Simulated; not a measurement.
# Stretching the linear Mo chain, moments started antiparallel, part 2 of 3

Wanted: energy, moment and open channels of the linear Mo chain, moments started antiparallel from 12 % compression to 30 % stretch.

DFT PBE, plane waves, PAW; relaxation of a chain's period (the session's first sound run).

So far, absolute moment (μB): step 2 (relaxation of atoms and period) 5.75.

## (3) The chain at a fixed length, period over the relaxed period 0.88, k-mesh 1×1×20

This step: DFT PBE, plane waves, PAW; channels and complex bands of a perfect chain.

The period is set to 0.88 times the relaxed one: shorter bonds widen the bands.

The cell differs from the one that the last finished run ended in (c 4.670 → 4.110 Å).

Input file input.yaml:

```yaml
crystal:
  lattice:
    - [7.5, 0.0, 0.0]
    - [0.0, 7.5, 0.0]
    - [0.0, 0.0, 4.1098787939]
  atoms:
    - { symbol: Mo, position: [0.5, 0.5, 0.0], spin: 1.75 }
    - { symbol: Mo, position: [0.5, 0.5, 0.5], spin: -1.75 }
magnetization:
  spin_polarized: true
kpoints:
  mp_grid: { grid: [1, 1, 20] }
scf:
  occupations: { method: fermi_dirac, width: 0.05 }
hamiltonian:
  xc: pbe
output:
  transmission:
    e_range: [-2, 2]
    de: 0.035
    kmesh: [1, 1]
    reduced_basis: true
    leads: [[0, 0]]
  stress: true
```

Launch:

```bash
> dft run input.yaml --threads 4 --pin off --max-ram 8192MiB --backend cpu --events-out ev --progress --plain --runs-dir out
```

Numbers of over 12 decimals in the logs are rounded to 6 here.

What it wrote:

```text
[...]
Crystal: 2 atoms, lattice volume = 231.181 Å³
Basis set: ecut = 420 eV, 4509 PW (Γ)
Bands: 20, of which v1, the nominal top of the filled ones, is band 14 counted from 1 (13 counted from 0)
Symmetry: 16 space group operations
[...]
k-points: 11 of 20
[...]
Starting moments: Σ|m| = 3.5 μB on 2 of 2 sites
[...]
SCF iter   1: F=—  HF=-9901.195837 eV  |F-HF|=—  |Δ(HF+E_count)|=         —  Δρ=1.51e-2 (↑1.51e-2 ↓1.51e-2)  dr2=1.17e0  dr2_m=2.34e-1  M=0.000 μB ∫|m|=1.753 μB  β_m=0.30  ethr=3.10e-3  ⟨swp⟩=6.5  Hψ=1140  notcnv=0
[...]
spin=Collinear: LDOS preconditioning applied to the charge; magnetization (m = ρ↑ − ρ↓) channel mixes plain (no charge-response kernel on spin).
SCF iter   2: F=—  HF=-9901.725220 eV  |F-HF|=—  |Δ(HF+E_count)|=   5.29e-1  Δρ=8.96e-3 (↑8.96e-3 ↓8.96e-3)  dr2=3.70e-1  dr2_m=7.66e-2  M=0.000 μB ∫|m|=2.056 μB  β_m=0.47  ethr=3.10e-3  ⟨swp⟩=2.0  Hψ=358  notcnv=0  defer=9
[...]
SCF iter  11: F=-9902.418783 eV  HF=-9902.418783 eV  |F-HF|=2.55e-11  |Δ(HF+E_count)|=   3.27e-9  Δρ=8.82e-8 (↑8.82e-8 ↓8.82e-8)  dr2=6.97e-11  dr2_m=5.07e-12  M=0.000 μB ∫|m|=3.035 μB  ethr=9.08e-12  ⟨swp⟩=4.8  Hψ=729  notcnv=0
SCF 1 converged in 11 iterations: F = -9902.418783 eV  dr2 = 6.97e-11
[...]
transmission: 12 of 72 steps passed
transmission: 18 of 72 steps passed
[...]
transmission: 72 of 72 steps passed
SCF converged after 11 iterations
Magnetization: 0.0000 μB (14.0000 up, 14.0000 down)
Absolute magnetization: 3.0348 μB (∫|ρ↑−ρ↓|, with the PAW one-centre terms)
[...]
Per-site moments (μB) at R_I (Å): [(0.753149, 0.847663), (-0.753149, 0.847663)]
Free energy (F): -9902.418783 eV
[...]
Internal energy: -9902.404908 eV  (E = F + TS)
E sigma→0 (E₀):  -9902.411846 eV
Entropy (-TS):   -0.013875 eV (-6.937 meV/atom)
Fermi energy:    -0.768284 eV
[...]
--- Stress (GPa, compression-positive) ---
       -0.291466       0.000000       0.000000
        0.000000      -0.291466       0.000000
        0.000000       0.000000      14.224336
  P = ⅓ Tr σ = 4.5471 GPa (45.471 kbar)
--- Band table (eV; the first three rows and the last of 22) ---
  k-point 0 ↑: bands = [... 10 lower, -5.6065, -2.5724, -2.3106, -2.2921, 1.2615, 1.2615, 1.2637, 1.2726, ... 2 higher]
  k-point 1 ↑: bands = [... 10 lower, -5.5659, -2.5451, -2.2967, -2.2783, 1.2357, 1.2447, 1.2572, 1.2572, ... 2 higher]
  k-point 2 ↑: bands = [... 10 lower, -5.4448, -2.4617, -2.2552, -2.2373, 1.1538, 1.1631, 1.2384, 1.2384, ... 2 higher]
  k-point 10 ↓: bands = [... 10 lower, -1.7332, -1.7332, -1.6088, -1.4190, -1.4133, -0.6508, -0.1578, -0.1360, ... 2 higher]
--- Transmission ---
  basis      : 497 plane waves across, 6 finite elements along
  points     : 1, standing for a mesh of 1 x 1
  filling    : by the input's occupations and mesh, since the crystals that have channels conduct as metals do. If one of these is a semiconductor, that mesh has misplaced its level
  energies   : 115 from -2.000000 to 1.990000 eV about the Fermi level, 0.035000 eV apart; the leads are filled to 0.000000 eV, and channels, transmission and decay are at -0.005000 eV
  crystal 0  : Mo2, at the sites [0, 0], period 4.1099 Å: whole cells are its period
    offset         : up to 0.0000 Å between an atom of the period and one for which it stands
    filled         : 122.6 meV over the level at which it is neutral
    channels       : 3.000000e0 up, 3.000000e0 down
    conductance    : 4.1468e14 S/m² at 300 K; may be off by some 0.0 % by where its bands' edges are placed, 0.3 % from the distance to neutral
```

Elapsed: 36 s, on 4 threads of Arm Neoverse V2, shared host; peak memory 0.64 GiB.

This step gave:

```
energy at zero smearing                                   : -9902.4118 eV
absolute moment                                           : 3.035 μB
channels at the energy nearest the Fermi level, spin up   : 3
channels at the energy nearest the Fermi level, spin down : 3
conductance of the lead as this run defines it            : 3.011 G₀
band gap                                                  : 0 eV
```

Open channels of the lead against energy, zero at the Fermi level:

```tsv
energy (eV)	spin up	spin down
-2.00	3	3
-1.90	3	3
-1.79	4	4
-1.69	4	4
-1.58	4	4
-1.48	6	6
-1.37	4	4
-1.23	4	4
-1.12	4	4
-1.02	4	4
-0.92	6	6
-0.81	5	5
-0.70	5	5
-0.60	3	3
-0.49	3	3
-0.39	3	3
-0.28	3	3
-0.18	3	3
-0.07	3	3
-0.01	3	3
0.07	3	3
0.17	4	4
0.28	4	4
0.38	4	4
0.48	4	4
0.59	4	4
0.69	6	6
0.80	4	4
0.91	6	6
1.01	6	6
1.11	6	6
1.22	6	6
1.36	6	6
1.47	6	6
1.57	6	6
1.68	6	6
1.78	6	6
1.89	6	6
1.99	6	6
```

Site moment by atom:

```tsv
atom	site moment (μB)
Mo1	0.753
Mo2	-0.753
```

At the computed energy nearest the Fermi level there are 3 spin-up and 3 spin-down channels, and the thermal average gives 3.01 G₀.

## (4) The chain at a fixed length, period over the relaxed period 0.92, k-mesh 1×1×19

The period is set to 0.92 times the relaxed one: shorter bonds widen the bands.

The cell differs from the one that the last finished run ended in (c 4.110 → 4.297 Å).

Changes to input.yaml since step 3:

```diff
@@ -4,3 +4,3 @@
     - [0.0, 7.5, 0.0]
-    - [0.0, 0.0, 4.1098787939]
+    - [0.0, 0.0, 4.2966914664]
   atoms:
@@ -11,3 +11,3 @@
 kpoints:
-  mp_grid: { grid: [1, 1, 20] }
+  mp_grid: { grid: [1, 1, 19] }
 scf:
```

What it wrote:

```text
[...]
Crystal: 2 atoms, lattice volume = 241.689 Å³
Basis set: ecut = 420 eV, 4679 PW (Γ)
Bands: 20, of which v1, the nominal top of the filled ones, is band 14 counted from 1 (13 counted from 0)
Symmetry: 16 space group operations
[...]
k-points: 10 of 19
[...]
Starting moments: Σ|m| = 3.5 μB on 2 of 2 sites
[...]
--- Transmission ---
  basis      : 497 plane waves across, 6 finite elements along
  points     : 1, standing for a mesh of 1 x 1
[...]
crystal 0  : Mo2, at the sites [0, 0], period 4.2967 Å: whole cells are its period
[...]
filled         : 45.2 meV over the level at which it is neutral
    channels       : 3.000000e0 up, 3.000000e0 down
[...]
[key lines of the parts left out:]
SCF converged after 11 iterations
Magnetization: 0.0000 μB (14.0000 up, 14.0000 down)
Free energy (F): -9903.060177 eV
Fermi energy:    -1.154247 eV
P = ⅓ Tr σ = 2.0220 GPa (20.220 kbar)
```

Run time: 26 s. Hardware: 4 threads; peak memory 0.58 GiB; 93 s of CPU time.

At the computed energy nearest the Fermi level there are 3 spin-up and 3 spin-down channels, and the thermal average gives 3.00 G₀.

## (5) At a set period, period over the relaxed period 0.96, k-mesh 1×1×18

The period is set to 0.96 times the relaxed one: shorter bonds widen the bands.

The cell differs from the one that the last finished run ended in (c 4.297 → 4.484 Å).

Changes to input.yaml since step 4:

```diff
@@ -4,3 +4,3 @@
     - [0.0, 7.5, 0.0]
-    - [0.0, 0.0, 4.2966914664]
+    - [0.0, 0.0, 4.4835041388]
   atoms:
@@ -11,3 +11,3 @@
 kpoints:
-  mp_grid: { grid: [1, 1, 19] }
+  mp_grid: { grid: [1, 1, 18] }
 scf:
```

What it wrote:

```text
[...]
Crystal: 2 atoms, lattice volume = 252.197 Å³
Basis set: ecut = 420 eV, 4959 PW (Γ)
Bands: 20, of which v1, the nominal top of the filled ones, is band 14 counted from 1 (13 counted from 0)
Symmetry: 16 space group operations
[...]
k-points: 10 of 18
[...]
Starting moments: Σ|m| = 3.5 μB on 2 of 2 sites
[...]
--- Transmission ---
  basis      : 497 plane waves across, 6 finite elements along
  points     : 1, standing for a mesh of 1 x 1
[...]
crystal 0  : Mo2, at the sites [0, 0], period 4.4835 Å: whole cells are its period
[...]
filled         : 6.5 meV over the level at which it is neutral
    channels       : 3.000000e0 up, 3.000000e0 down
[...]
[key lines of the parts left out:]
SCF converged after 10 iterations
Magnetization: 0.0000 μB (14.0000 up, 14.0000 down)
Free energy (F): -9903.306919 eV
Fermi energy:    -1.351905 eV
P = ⅓ Tr σ = 0.4867 GPa (4.867 kbar)
```

Run time: 26 s. Hardware: 4 threads; peak memory 0.57 GiB.

At the computed energy nearest the Fermi level there are 3 spin-up and 3 spin-down channels, and the thermal average gives 3.00 G₀.

## (6) The chain at a fixed length, period over the relaxed period 1, k-mesh 1×1×18

The period is set to 1.0 times the relaxed one, as the point of reference.

Changes to input.yaml since step 5:

```diff
@@ -4,3 +4,3 @@
     - [0.0, 7.5, 0.0]
-    - [0.0, 0.0, 4.4835041388]
+    - [0.0, 0.0, 4.6703168113]
   atoms:
```

What it wrote:

```text
[...]
Crystal: 2 atoms, lattice volume = 262.705 Å³
Basis set: ecut = 420 eV, 5135 PW (Γ)
Bands: 20, of which v1, the nominal top of the filled ones, is band 14 counted from 1 (13 counted from 0)
Symmetry: 16 space group operations
[...]
k-points: 10 of 18
[...]
Starting moments: Σ|m| = 3.5 μB on 2 of 2 sites
[...]
--- Transmission ---
  basis      : 497 plane waves across, 6 finite elements along
  points     : 1, standing for a mesh of 1 x 1
[...]
crystal 0  : Mo2, at the sites [0, 0], period 4.6703 Å: whole cells are its period
[...]
filled         : 10.6 meV under the level at which it is neutral
    channels       : 3.000000e0 up, 3.000000e0 down
[...]
[key lines of the parts left out:]
SCF converged after 10 iterations
Magnetization: 0.0000 μB (14.0000 up, 14.0000 down)
Free energy (F): -9903.331160 eV
Fermi energy:    -1.344705 eV
P = ⅓ Tr σ = -0.2596 GPa (-2.596 kbar)
```

Run time: 21 s. Hardware: 4 threads; peak memory 0.52 GiB.

At the computed energy nearest the Fermi level there are 3 spin-up and 3 spin-down channels, and the thermal average gives 2.60 G₀.

For the conductance of the lead as this run defines it, step 5 gave 3.00 G₀; this run, with period over the relaxed period 1, gives 2.60 G₀ (-13 %).

## (7) At a set period, period over the relaxed period 1.04, k-mesh 1×1×17

The period is set to 1.04 times the relaxed one: longer bonds narrow the bands.

The cell differs from the one that the last finished run ended in (c 4.670 → 4.857 Å).

Changes to input.yaml since step 6:

```diff
@@ -4,3 +4,3 @@
     - [0.0, 7.5, 0.0]
-    - [0.0, 0.0, 4.6703168113]
+    - [0.0, 0.0, 4.8571294837]
   atoms:
@@ -11,3 +11,3 @@
 kpoints:
-  mp_grid: { grid: [1, 1, 18] }
+  mp_grid: { grid: [1, 1, 17] }
 scf:
```

What it wrote:

```text
[...]
Crystal: 2 atoms, lattice volume = 273.214 Å³
Basis set: ecut = 420 eV, 5321 PW (Γ)
Bands: 20, of which v1, the nominal top of the filled ones, is band 14 counted from 1 (13 counted from 0)
Symmetry: 16 space group operations
[...]
k-points: 9 of 17
[...]
Starting moments: Σ|m| = 3.5 μB on 2 of 2 sites
[...]
crystal 0  : Mo2, at the sites [0, 0], period 4.8571 Å: whole cells are its period
[...]
filled         : 0.1 meV under the level at which it is neutral
    channels       : 0.000000e0 up, 0.000000e0 down
[...]
slowest decay  : 0.0265 /Å at (0.0000, 0.0000)
[key lines of the parts left out:]
SCF converged after 9 iterations
Magnetization: 0.0000 μB (14.0000 up, 14.0000 down)
Free energy (F): -9903.281442 eV
Fermi energy:    -1.371329 eV
P = ⅓ Tr σ = -0.5733 GPa (-5.733 kbar)
```

It took 67 s on 4 threads; peak memory 0.75 GiB; 3.9 min of CPU time.

At the computed energy nearest the Fermi level there are 0 spin-up and 0 spin-down channels, and the thermal average gives 0.0257 G₀. The change of length costs 0.041 eV a cell and leaves an absolute moment of 6.64 μB a cell.

For the conductance of the lead as this run defines it, step 3 gave 3.01 G₀; this run, with period over the relaxed period 1.04 and k-mesh 1×1×17, gives 0.0257 G₀ (-99 %).

## (8) At a set period, period over the relaxed period 1.08, k-mesh 1×1×16

The period is set to 1.08 times the relaxed one: longer bonds narrow the bands.

The cell differs from the one that the last finished run ended in (c 4.857 → 5.044 Å).

Changes to input.yaml since step 7:

```diff
@@ -4,3 +4,3 @@
     - [0.0, 7.5, 0.0]
-    - [0.0, 0.0, 4.8571294837]
+    - [0.0, 0.0, 5.0439421562]
   atoms:
@@ -11,3 +11,3 @@
 kpoints:
-  mp_grid: { grid: [1, 1, 17] }
+  mp_grid: { grid: [1, 1, 16] }
 scf:
```

What it wrote:

```text
[...]
Crystal: 2 atoms, lattice volume = 283.722 Å³
Basis set: ecut = 420 eV, 5561 PW (Γ)
Bands: 20, of which v1, the nominal top of the filled ones, is band 14 counted from 1 (13 counted from 0)
Symmetry: 16 space group operations
[...]
k-points: 9 of 16
[...]
Starting moments: Σ|m| = 3.5 μB on 2 of 2 sites
[...]
--- Transmission ---
  basis      : 497 plane waves across, 7 finite elements along
  points     : 1, standing for a mesh of 1 x 1
[...]
crystal 0  : Mo2, at the sites [0, 0], period 5.0439 Å: whole cells are its period
[...]
filled         : 0.1 meV over the level at which it is neutral
    channels       : 0.000000e0 up, 0.000000e0 down
[...]
slowest decay  : 0.0454 /Å at (0.0000, 0.0000)
[key lines of the parts left out:]
SCF converged after 9 iterations
Magnetization: 0.0000 μB (14.0000 up, 14.0000 down)
Free energy (F): -9903.151225 eV
Fermi energy:    -1.443028 eV
P = ⅓ Tr σ = -1.0712 GPa (-10.712 kbar)
```

The job ended after 75 s (4 threads; peak memory 0.75 GiB; 4.3 min of CPU time).

At the computed energy nearest the Fermi level there are 0 spin-up and 0 spin-down channels, and the thermal average gives 9.4e-7 G₀. The change of length costs 0.170 eV a cell and leaves an absolute moment of 7.23 μB a cell.

For the conductance of the lead as this run defines it, step 3 gave 3.01 G₀; this run, with period over the relaxed period 1.08 and k-mesh 1×1×16, gives 9.4e-7 G₀ (-100 %).

## (9) The chain at a fixed length, period over the relaxed period 1.13, k-mesh 1×1×16

The period is set to 1.13 times the relaxed one: longer bonds narrow the bands.

The cell differs from the one that the last finished run ended in (c 5.044 → 5.277 Å).

Changes to input.yaml since step 8:

```diff
@@ -4,3 +4,3 @@
     - [0.0, 7.5, 0.0]
-    - [0.0, 0.0, 5.0439421562]
+    - [0.0, 0.0, 5.2774579968]
   atoms:
```

What it wrote:

```text
[...]
Crystal: 2 atoms, lattice volume = 296.857 Å³
Basis set: ecut = 420 eV, 5817 PW (Γ)
Bands: 20, of which v1, the nominal top of the filled ones, is band 14 counted from 1 (13 counted from 0)
Symmetry: 16 space group operations
[...]
k-points: 9 of 16
[...]
Starting moments: Σ|m| = 3.5 μB on 2 of 2 sites
[...]
--- Transmission ---
  basis      : 497 plane waves across, 7 finite elements along
  points     : 1, standing for a mesh of 1 x 1
[...]
crystal 0  : Mo2, at the sites [0, 0], period 5.2775 Å: whole cells are its period
[...]
filled         : 0.1 meV under the level at which it is neutral
    channels       : 0.000000e0 up, 0.000000e0 down
[...]
slowest decay  : 0.0544 /Å at (0.0000, 0.0000)
[key lines of the parts left out:]
SCF converged after 9 iterations
Magnetization: 0.0000 μB (14.0000 up, 14.0000 down)
Free energy (F): -9902.888742 eV
Fermi energy:    -1.674818 eV
P = ⅓ Tr σ = -1.3745 GPa (-13.745 kbar)
```

Run time: 68 s. Hardware: 4 threads; peak memory 0.74 GiB.

At the computed energy nearest the Fermi level there are 0 spin-up and 0 spin-down channels, and the thermal average gives 1.8e-7 G₀. The change of length costs 0.433 eV a cell and leaves an absolute moment of 7.87 μB a cell.

For the absolute moment, step 8 gave 7.23 μB; this run, with period over the relaxed period 1.13, gives 7.87 μB (+9 %).

## (10) The chain at a fixed length, period over the relaxed period 1.2, k-mesh 1×1×15

The period is set to 1.2 times the relaxed one: longer bonds narrow the bands.

The cell differs from the one that the last finished run ended in (c 5.277 → 5.604 Å).

Changes to input.yaml since step 9:

```diff
@@ -4,3 +4,3 @@
     - [0.0, 7.5, 0.0]
-    - [0.0, 0.0, 5.2774579968]
+    - [0.0, 0.0, 5.6043801735]
   atoms:
@@ -11,3 +11,3 @@
 kpoints:
-  mp_grid: { grid: [1, 1, 16] }
+  mp_grid: { grid: [1, 1, 15] }
 scf:
```

What it wrote:

```text
[...]
Crystal: 2 atoms, lattice volume = 315.246 Å³
Basis set: ecut = 420 eV, 6195 PW (Γ)
Bands: 20, of which v1, the nominal top of the filled ones, is band 14 counted from 1 (13 counted from 0)
Symmetry: 16 space group operations
[...]
k-points: 8 of 15
[...]
Starting moments: Σ|m| = 3.5 μB on 2 of 2 sites
[...]
--- Transmission ---
  basis      : 497 plane waves across, 7 finite elements along
  points     : 1, standing for a mesh of 1 x 1
[...]
crystal 0  : Mo2, at the sites [0, 0], period 5.6044 Å: whole cells are its period
[...]
filled         : 0.1 meV under the level at which it is neutral
    channels       : 0.000000e0 up, 0.000000e0 down
[...]
slowest decay  : 0.0660 /Å at (0.0000, 0.0000)
[key lines of the parts left out:]
SCF converged after 9 iterations
Magnetization: 0.0000 μB (14.0000 up, 14.0000 down)
Free energy (F): -9902.452867 eV
Fermi energy:    -1.827273 eV
P = ⅓ Tr σ = -1.4512 GPa (-14.512 kbar)
```

The job ended after 55 s (4 threads; peak memory 0.7 GiB; 3.1 min of CPU time).

At the computed energy nearest the Fermi level there are 0 spin-up and 0 spin-down channels, and the thermal average gives 4.4e-7 G₀. The change of length costs 0.869 eV a cell and leaves an absolute moment of 8.64 μB a cell.

For the conductance of the lead as this run defines it, step 3 gave 3.01 G₀; this run, with period over the relaxed period 1.2 and k-mesh 1×1×15, gives 4.4e-7 G₀ (-100 %).

[end of part 2 of 3]

[Logs are printed without paths, hosts, clocks, repeated set-up lines and the standing remarks that a program may print on its own settings, such as how far it seeks lower states.]

[Hosts, paths, dates, database ids (printed as entryN), source tags and the programs' standing remarks are cut or masked in the printed files.]
